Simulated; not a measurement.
# SrHfO3 (model cell, started as cubic perovskite with Hf in the octahedra): a soft mode frozen in

Which phase does SrHfO3 (model cell, started as cubic perovskite with Hf in the octahedra) fall into along its unstable mode, and how much energy does it gain?

Method: DFT PBEsol, scalar-relativistic, plane waves, PAW; PAW set soft_1.

Most raw output is cut from this account.

The structure was built from a prototype and need not be the compound's stable phase.

## Step 1: Starting point

Symmetry: Pm-3m, No. 221, cubic system. Conventional cell: a = 4.106 Å, b = 4.106 Å, c = 4.106 Å, α = 90.00°, β = 90.00°, γ = 90.00°. Nearest to Sr lie 12 O at 2.90 Å. Nearest to Hf lie 6 O at 2.05 Å. Nearest to O lie 2 Hf at 2.05 Å and 4 Sr at 2.90 Å. Farther neighbours and most contacts between anions are not listed.

## Step 2: The dispersion

The cell comes from relaxations at this level that are not shown. Stability and thermal properties need the whole zone. Linear response on a 4×4×4 q mesh gives force constants as far as a supercell of that size would, and the tensors from the zone-centre run are typed in so that the long-range dipole term is interpolated apart.

The input, input.yaml:

```yaml
crystal:
  lattice:
    - [4.1062890954, 0.0, 0.0]
    - [0.0, 4.1062890954, 0.0]
    - [0.0, 0.0, 4.1062890954]
  atoms:
    - { symbol: Sr, position: [0.0, 0.0, 0.0] }
    - { symbol: Hf, position: [0.5, 0.5, 0.5] }
    - { symbol: O, position: [0.5, 0.5, 0.0] }
    - { symbol: O, position: [0.5, 0.0, 0.5] }
    - { symbol: O, position: [0.0, 0.5, 0.5] }
kpoints:
  mp_grid: { grid: [8, 8, 8] }
hamiltonian:
  xc: pbesol
  pseudopotentials: { kind: paw, paw: { folder: soft_1 }, xc_functional: pbe }
scf:
  occupations: { method: fixed }
output:
  eigenvalues: true
phonons:
  method: dfpt
  qmesh: [4, 4, 4]
  temperatures: { t_max: 1000, t_step: 50 }
  qpath:
    path:
      - [[0.0, 0.0, 0.0], [0.0, 0.5, 0.0], [0.5, 0.5, 0.0], [0.0, 0.0, 0.0], [0.5, 0.5, 0.5], [0.0, 0.5, 0.0]]
      - [[0.5, 0.5, 0.5], [0.5, 0.5, 0.0]]
    npoints: 10
  non_analytic_term:
    high_frequency_dielectric_tensor: [[4.4716, 0.0, 0.0], [0.0, 4.4716, 0.0], [0.0, 0.0, 4.4716]]
    born_effective_charges:
      - { species: Sr, tensor: [[2.5895, 0.0, 0.0], [0.0, 2.5895, 0.0], [0.0, 0.0, 2.5895]] }
      - { species: Hf, tensor: [[5.7673, 0.0, 0.0], [0.0, 5.7673, 0.0], [0.0, 0.0, 5.7673]] }
      - { species: O, tensor: [[-1.8567, 0.0, 0.0], [0.0, -1.8567, 0.0], [0.0, 0.0, -4.6434]] }
      - { species: O, tensor: [[-1.8567, 0.0, 0.0], [0.0, -4.6434, 0.0], [0.0, 0.0, -1.8567]] }
      - { species: O, tensor: [[-4.6434, 0.0, 0.0], [0.0, -1.8567, 0.0], [0.0, 0.0, -1.8567]] }
    source: "zone-centre run at this cell"
```

Run with:

```
> dft run input.yaml --threads 4 --pin off --max-ram 16384MiB --backend cpu --events-out ev --progress --plain --runs-dir out
```

The job ended after 18 min (4 threads of Arm Neoverse V1, shared host; peak memory 2.9 GiB).

Numbers from this step:

- gap on the k-mesh: 3.724 eV
- volume per atom: 13.85 Å³
- sum-rule residual before enforcement: 8.73e-5 eV/Å²
- lowest frequency on the path: -175.8 cm⁻¹
- point group: m-3m
- highest frequency on the path or at a solved wavevector: 866.0 cm⁻¹
- highest optical mode at the zone centre (no LO-TO term): 587.7 cm⁻¹
- lowest optical zone-centre mode: -58.75 cm⁻¹
- lowest mode on the q mesh (acoustic modes at Γ apart): -175.8 cm⁻¹

Frequencies (cm⁻¹) solved at each irreducible wavevector; negative means imaginary. Frequencies by wavevector, by row:

```
q in reciprocal lattice units  star  mode 1  mode 2  mode 3  mode 4  mode 13  mode 14  mode 15
                        0 0 0     1   -58.8   -58.8   -58.8       0    587.7    587.7    587.7
                     0 0 0.25     6   -14.2   -14.2    51.6    51.6    583.8    583.8    777.6
                     0 0 -0.5     3    46.2    46.2    64.8    64.8    579.6    579.6    798.2
                  0 0.25 0.25    12     -61    38.9    39.1    84.8      580    624.3    798.7
                  0 0.25 -0.5    12   -85.8      43    55.9    61.7    575.9      631    818.4
                  0 -0.5 -0.5     3  -163.6   -19.4   -19.4      64    571.8    649.8    838.4
               0.25 0.25 0.25     8   -70.5   -39.1   -39.1    66.4    620.2    620.2    817.4
               0.25 0.25 -0.5    12  -108.3   -67.7   -17.5      58      616    632.6    835.2
               0.25 -0.5 -0.5     6  -169.7   -93.2   -93.2    67.4    618.5    645.1      852
               -0.5 -0.5 -0.5     1  -175.8  -175.8  -175.8    68.3    640.4    640.4      866
```

Interpolated from a 4×4×4 q mesh, with the LO-TO term (at Γ the limit along the path; where Γ stands inside the path, tables give the limit on arrival). The phonon branches at the labelled points (cm⁻¹):

```
    point  branch 1  branch 2  branch 3  branch 4  branch 12  branch 13  branch 14  branch 15
        Γ       -59       -59         0         0        348        588        588        752
  halfway       -14       -14        52        52        361        584        584        778
        X        46        46        65        65        372        580        580        798
  halfway       -86        43        56        62        379        576        631        818
        M      -164       -19       -19        64        387        572        650        838
  halfway       -61        39        39        85        370        580        624        799
        Γ       -59       -59         0         0        348        588        588        752
  halfway       -70       -39       -39        66        371        620        620        817
        R      -176      -176      -176        68        366        640        640        866
  halfway      -108       -68       -18        58        375        616        633        835
        X        46        46        65        65        372        580        580        798
jump to R      -176      -176      -176        68        366        640        640        866
  halfway      -170       -93       -93        67        376        618        645        852
        M      -164       -19       -19        64        387        572        650        838
```

Symmetry leaves 10 wavevectors to solve. The lowest mode among them, the acoustic zeros apart, lies at q = (-0.5, -0.5, -0.5) and is imaginary, 175.8i cm⁻¹, so the energy falls along it.

## Step 3: The mode frozen in, largest atomic shift 0 Å

The mode followed lies at q = (-0.5, -0.5, -0.5) with frequency 175.8i cm⁻¹ and is 3-fold degenerate, the softest among the wavevectors solved. At small amplitude the distorted cell has space group no. 140 by a symmetry search on the positions. The undistorted cell that holds it gives the zero of energy on the same k mesh.

System of this step: SrHfO3 (model cell, started as cubic perovskite with Hf in the octahedra). It takes space group Pm-3m (No. 221, cubic). Conventional cell: a = 4.106 Å, b = 4.106 Å, c = 4.106 Å, α = 90.00°, β = 90.00°, γ = 90.00°. Nearest to Sr lie 12 O at 2.90 Å. Nearest to Hf lie 6 O at 2.05 Å. Nearest to O lie 2 Hf at 2.05 Å and 4 Sr at 2.90 Å. Farther neighbours and most contacts between anions are not listed.

The input, input.yaml:

```yaml
crystal:
  lattice:
    - [4.1062890954, 4.1062890954, 0.0]
    - [4.1062890954, 0.0, 4.1062890954]
    - [4.1062890954, 0.0, -4.1062890954]
  atoms:
    - { symbol: Sr, position: [0.0, 0.0, 0.0] }
    - { symbol: Sr, position: [0.0, 0.5, 0.5] }
    - { symbol: Hf, position: [0.5, 0.25, 0.75] }
    - { symbol: Hf, position: [0.5, 0.75, 0.25] }
    - { symbol: O, position: [0.5, 0.0, 0.0] }
    - { symbol: O, position: [0.5, 0.5, 0.5] }
    - { symbol: O, position: [0.0, 0.5, 0.0] }
    - { symbol: O, position: [0.0, 0.0, 0.5] }
    - { symbol: O, position: [0.5, 0.0, 0.5] }
    - { symbol: O, position: [0.5, 0.5, 0.0] }
kpoints:
  mp_grid: { grid: [6, 6, 6] }
hamiltonian:
  xc: pbesol
  pseudopotentials: { kind: paw, paw: { folder: soft_1 }, xc_functional: pbe }
scf:
  occupations: { method: gaussian, width: 0.02 }
output:
  forces: true
  stress: true
  eigenvalues: true
```

Run time: 3.6 s. Hardware: 4 threads; peak memory 0.56 GiB; 13 s of CPU time.

This step gave:

- pressure: -0.006168 GPa
- energy from the undistorted cell: 0 meV/atom

At this level the gap is 3.72 eV on the k-mesh of the self-consistent run, which can miss the band edges.

## Step 4: The mode frozen in, largest atomic shift 0.45 Å

The atoms are moved along the unstable eigenvector, the largest shift by 0.45 Å, with the cell fixed.

input.yaml, the sections that differ from step 3:

```yaml
crystal:
  lattice:
    - [4.1062890954, 4.1062890954, 0.0]
    - [4.1062890954, 0.0, 4.1062890954]
    - [4.1062890954, 0.0, -4.1062890954]
  atoms:
    - { symbol: Sr, position: [0.0, 0.0, 0.0] }
    - { symbol: Sr, position: [0.0, 0.5, 0.5] }
    - { symbol: Hf, position: [0.5, 0.25, 0.75] }
    - { symbol: Hf, position: [0.5, 0.75, 0.25] }
    - { symbol: O, position: [0.5, 0.0547939989, 0.0547939989] }
    - { symbol: O, position: [0.5, 0.4452060011, 0.4452060011] }
    - { symbol: O, position: [0.0, 0.5, 0.0] }
    - { symbol: O, position: [0.0, 0.0, 0.5] }
    - { symbol: O, position: [0.5, -0.0547939989, 0.5547939989] }
    - { symbol: O, position: [0.5, 0.5547939989, -0.0547939989] }
# kpoints, hamiltonian, scf, output: as in step 3
```

Run time: 6.5 s. Hardware: 4 threads; peak memory 0.63 GiB; 25 s of CPU time.

Numbers from this step:

```yaml
pressure: -3.446 GPa
gap_on_the_k_mesh: 4.057 eV
energy_from_the_undistorted_cell: -31.33 meV/atom
```

The energy, extrapolated to zero smearing, is -31.33 meV/atom against the undistorted cell.

The run ends at a pressure of -3.45 GPa, with forces up to 0.073 eV/Å.

## Step 5: Energy along the mode, all amplitudes (two of the runs are shown above)

An imaginary frequency means negative curvature, so the energy should fall and then rise again as anharmonic terms take over.

Numbers from this step:

| Item | Value |
| --- | --- |
| depth at the lowest point sampled | 31.33 meV/atom |
| largest atomic shift at that point | 0.45 Å |

Table of energy from the parent by largest atomic shift:

```
largest atomic shift (Å)  energy from the parent (meV/atom)
                   0.000                                  0
                   0.040                             -0.579
                   0.080                              -2.28
                   0.140                              -6.69
                   0.220                              -15.0
                   0.320                              -25.8
                   0.450                              -31.3
                   0.600                              -6.55
```

Displacement at unit largest shift by atom:

```csv
atom,x (Å),y (Å),z (Å),size
Sr1,0.00,0.00,0.00,0.00
Sr2,0.00,0.00,0.00,0.00
Hf3,0.00,0.00,0.00,0.00
Hf4,0.00,0.00,0.00,0.00
O5,1.00,0.00,0.00,1.00
O6,-1.00,0.00,0.00,1.00
O7,0.00,0.00,0.00,0.00
O8,0.00,0.00,0.00,0.00
O9,0.00,0.00,-1.00,1.00
O10,0.00,0.00,1.00,1.00
```

The lowest of the steps tried is at 0.45 Å, 31.3 meV/atom below the parent; the bottom of the well need not coincide with a step.

## Step 6: Relaxing from the distorted cell

Starting from the lowest point found, all atoms and the cell are let go, so that strain and other modes of the same symmetry can join in.

Edit input.yaml of step 4 so:

```diff
@@ -22,3 +22,3 @@
 scf:
-  occupations: { method: gaussian, width: 0.02 }
+  occupations: { method: fixed }
 output:
@@ -27 +27,10 @@
   eigenvalues: true
+  write_density: true
+  write_potential: true
+  elf: true
+  volumetric_format: npy
+relax:
+  adjacent_minimum: "off"
+  f_tol: 0.002
+  max_steps: 120
+  cell: { stress_tol: 0.03 }
```

Wall time 52 s (4 threads); peak memory 0.65 GiB; 3.4 min of CPU time.

The steps of the relaxation:

```
step  energy less that of the first step (eV)  largest force component (eV/Å)  pressure (GPa)  volume (Å³)
   1                                   0.0000                          0.0731           -3.45       138.48
   2                                  -0.0696                          0.0011            1.85       133.79
   3                                  -0.0752                          0.0105            0.09       135.10
   4                                  -0.0753                          0.0039           -0.01       135.17
   5                                  -0.0753                          0.0008            0.00       135.17
  6*                                  -0.0689                          0.0011           -0.09       135.17
   7                                  -0.0691                          0.0002            0.00       135.09
  8*                                  -0.0690                          0.0002            0.00       135.09
```

Relaxation steps marked * repeat the geometry before them on a plane-wave basis chosen anew for their cell, so energy and pressure can jump there.

The run keeps the 16 symmetry operations that it works with, so distortions that break them were not tested.

| conventional cell, symmetrised | before | after | change |
| --- | --- | --- | --- |
| a (Å) | 5.807 | 5.715 | -1.6 % |
| b (Å) | 5.807 | 5.715 | -1.6 % |
| c (Å) | 8.213 | 8.272 | +0.7 % |
| volume (Å³/atom) | 13.85 | 13.51 | -2.4 % |

The atoms that moved most (Å, as changes of fractional coordinates times the final cell):

```
atom      dx     dy      dz  length
 O10   0.000  0.000   0.022   0.022
  O9   0.000  0.000  -0.022   0.022
  O5   0.022  0.000   0.000   0.022
  O6  -0.022  0.000   0.000   0.022
```

This step gave:

```yaml
pressure: -0.004118 GPa
gap_on_the_k_mesh: 4.093 eV
volume_per_atom: 13.51 Å³
```

Valence density in the ac plane of the conventional cell at fractional y = 0.000, with atoms of Sr and Hf and O within 0.2 Å of it. It is the smooth field of the valence electrons, not physical close to the nuclei.

Ten steps, logarithmic in the rise over the least value, from '_' (0 e/Å³) to '@' (47 e/Å³), each cell a mean:
```
@@**::____________________..++%%
++--..______________________::++
::..__________....__________....
::..________..::--::..______..::
++--..____..--------::______::==
**==..____..--------::____..--++
++--..____..--------::______::==
::::________..----::..______..::
::..__________....__________....
++--..______________________::==
@@**::____________________..==%%
@@##--____________________..++@@
##++::____________________..--##
--::________________________..--
::..________..::::..________....
==::..____..::------..______..--
++==..____..--------::____..--++
++==..____..--------::____..--++
==::..____..::------..______::--
::..________..::::..________....
--::________________________..--
##++::____________________..--**
@@##--____________________..++@@
```
Columns run along a (5.7 Å), rows up along c (8.3 Å), edges of the conventional cell, whose origin can differ from the input's. Atoms in or near the plane, at fractional coordinates: Sr at (0.50, 0.75), Sr at (0.50, 0.25), Hf at (0.00, 0.00), Hf at (0.00, 0.50), O at (0.00, 0.75), O at (0.00, 0.25).

Electrostatic potential energy in the ac plane of the conventional cell at fractional y = 0.000, with atoms of Sr and Hf and O within 0.2 Å of it. With pseudopotentials it is smooth inside the atoms' cores, unlike the true potential.

Values in eV, 23 rows by 16 columns, each cell a mean:
```
 -12  -20  -11    6   13   15   16   15   15   15   16   14   10   -2  -19  -16
 -20  -15   -2    9   13   14   13   12   12   13   14   14   12    4  -10  -19
  -3    2    8   12   13   12    8    5    4    6   10   13   13   10    5   -1
  -1    8   13   14   12    7   -3  -25  -33  -13    3   10   13   13   11    2
 -25  -10   12   14   10    2  -35  -98 -109  -68   -9    7   13   14    3  -21
 -37  -20    9   14   10   -2  -60 -115 -116  -97  -20    6   13   14   -6  -30
 -26  -11   12   14   10    2  -36 -101 -110  -70  -10    7   13   14    2  -21
  -2    8   13   14   12    7   -4  -27  -36  -14    3   10   13   13   11    2
  -2    2    8   12   13   12    8    4    3    6   10   13   13   10    5   -1
 -19  -15   -1    9   13   14   13   12   12   13   14   14   12    5   -9  -18
 -12  -20  -11    6   13   15   15   15   15   15   15   14   10   -2  -19  -16
  -6  -19  -13    5   13   15   16   16   16   16   16   14   10   -4  -20  -12
 -18  -20   -7    7   13   15   15   14   14   15   15   14   11    1  -16  -20
 -13   -7    4   11   13   13   11    9    9   10   12   13   12    8   -2  -11
   3    7   11   13   13   10    4   -4   -7    0    7   12   13   12    9    5
 -14    0   13   14   11    4  -16  -63  -77  -37   -2    9   13   14    9  -10
 -32  -17   10   14   10   -1  -52 -113 -116  -90  -16    6   13   14   -4  -27
 -33  -18   10   14   10   -1  -53 -113 -116  -91  -17    6   13   14   -4  -27
 -15    0   13   14   11    4  -17  -66  -80  -40   -2    8   13   14    9  -11
   4    8   11   13   12    9    4   -5   -8    0    7   11   13   12    9    5
 -12   -6    4   11   13   13   11    9    9   10   12   13   12    8   -1  -10
 -19  -20   -7    8   13   15   15   14   14   14   15   14   11    1  -15  -20
  -7  -19  -13    5   13   15   16   16   16   16   15   14   10   -3  -20  -12
```
Columns run along a (5.7 Å; values clipped at the 3rd and 97th percentile), rows up along c (8.3 Å), edges of the conventional cell, whose origin can differ from the input's. Atoms in or near the plane, at fractional coordinates: Sr at (0.50, 0.75), Sr at (0.50, 0.25), Hf at (0.00, 0.00), Hf at (0.00, 0.50), O at (0.00, 0.75), O at (0.00, 0.25).

ELF in the ac plane of the conventional cell at fractional y = 0.000, with atoms of Sr and Hf and O within 0.2 Å of it. It is the smooth field of the valence electrons, not physical close to the nuclei.

Ten even steps from '0' (0.04) to '9' (0.85), each cell a mean:
```
9941232001331279
8620110000121047
3200002443000012
7641027998500257
8972069769821598
5883179317931696
8972069769821598
7741027998500267
3200002453100012
7520110000121047
9941232001331279
9951343001441289
9830231000231169
5310100110000024
4320014786200134
9862049999710489
6883179538931697
6883179527931697
9862049989710489
4320014786200134
5300100111000024
9830221000221169
9951342001341289
```
Columns run along a (5.7 Å), rows up along c (8.3 Å), edges of the conventional cell, whose origin can differ from the input's. Atoms in or near the plane, at fractional coordinates: Sr at (0.50, 0.75), Sr at (0.50, 0.25), Hf at (0.00, 0.00), Hf at (0.00, 0.50), O at (0.00, 0.75), O at (0.00, 0.25).

The distorted start has space group I4/mcm; the relaxation ends in I4/mcm.

## Step 7: The new phase in its own primitive cell

The relaxed structure is symmetrised, reduced to its primitive cell and relaxed tightly, as its phonons need.

The input, input.yaml:

```yaml
crystal:
  lattice:
    - [-2.8574654413, 2.8574654413, 4.136156204]
    - [2.8574654413, -2.8574654413, 4.136156204]
    - [2.8574654413, 2.8574654413, -4.136156204]
  atoms:
    - { symbol: Sr, position: [0.75, 0.25, 0.5] }
    - { symbol: Sr, position: [0.25, 0.75, 0.5] }
    - { symbol: Hf, position: [0.0, 0.0, 0.0] }
    - { symbol: Hf, position: [0.5, 0.5, 0.0] }
    - { symbol: O, position: [0.6925374224, 0.1925374224, 0.8850748447] }
    - { symbol: O, position: [0.3074625776, 0.8074625776, 0.1149251553] }
    - { symbol: O, position: [0.75, 0.75, 0.0] }
    - { symbol: O, position: [0.25, 0.25, 0.0] }
    - { symbol: O, position: [0.1925374224, 0.3074625776, 0.5] }
    - { symbol: O, position: [0.8074625776, 0.6925374224, 0.5] }
kpoints:
  mp_grid: { grid: [6, 6, 6] }
hamiltonian:
  xc: pbesol
  pseudopotentials: { kind: paw, paw: { folder: soft_1 }, xc_functional: pbe }
scf:
  occupations: { method: fixed }
output:
  forces: true
  stress: true
  eigenvalues: true
relax:
  adjacent_minimum: "off"
  f_tol: 0.001
  max_steps: 60
  cell: { stress_tol: 0.01 }
```

Wall time 13 s (4 threads); peak memory 0.64 GiB; 52 s of CPU time.

Little changed from the start: no atom moved by 0.005 Å and no cell edge by 0.1 %.

This step gave:

| Item | Value |
| --- | --- |
| pressure | -0.004130 GPa |
| direct gap on mesh | 4.093 eV |

The largest force component left is 0.16 meV/Å and the pressure is -0.004 GPa, within the tolerances set. The cell now holds 13.51 Å³/atom.

(Part 1 of 2 ends here.)

[Logs are printed without paths, hosts, clocks, repeated set-up lines and the standing remarks that a program may print on its own settings, such as how far it seeks lower states.]

[Hosts, paths, dates, database ids (printed as entryN), source tags and the programs' standing remarks are cut or masked in the printed files.]
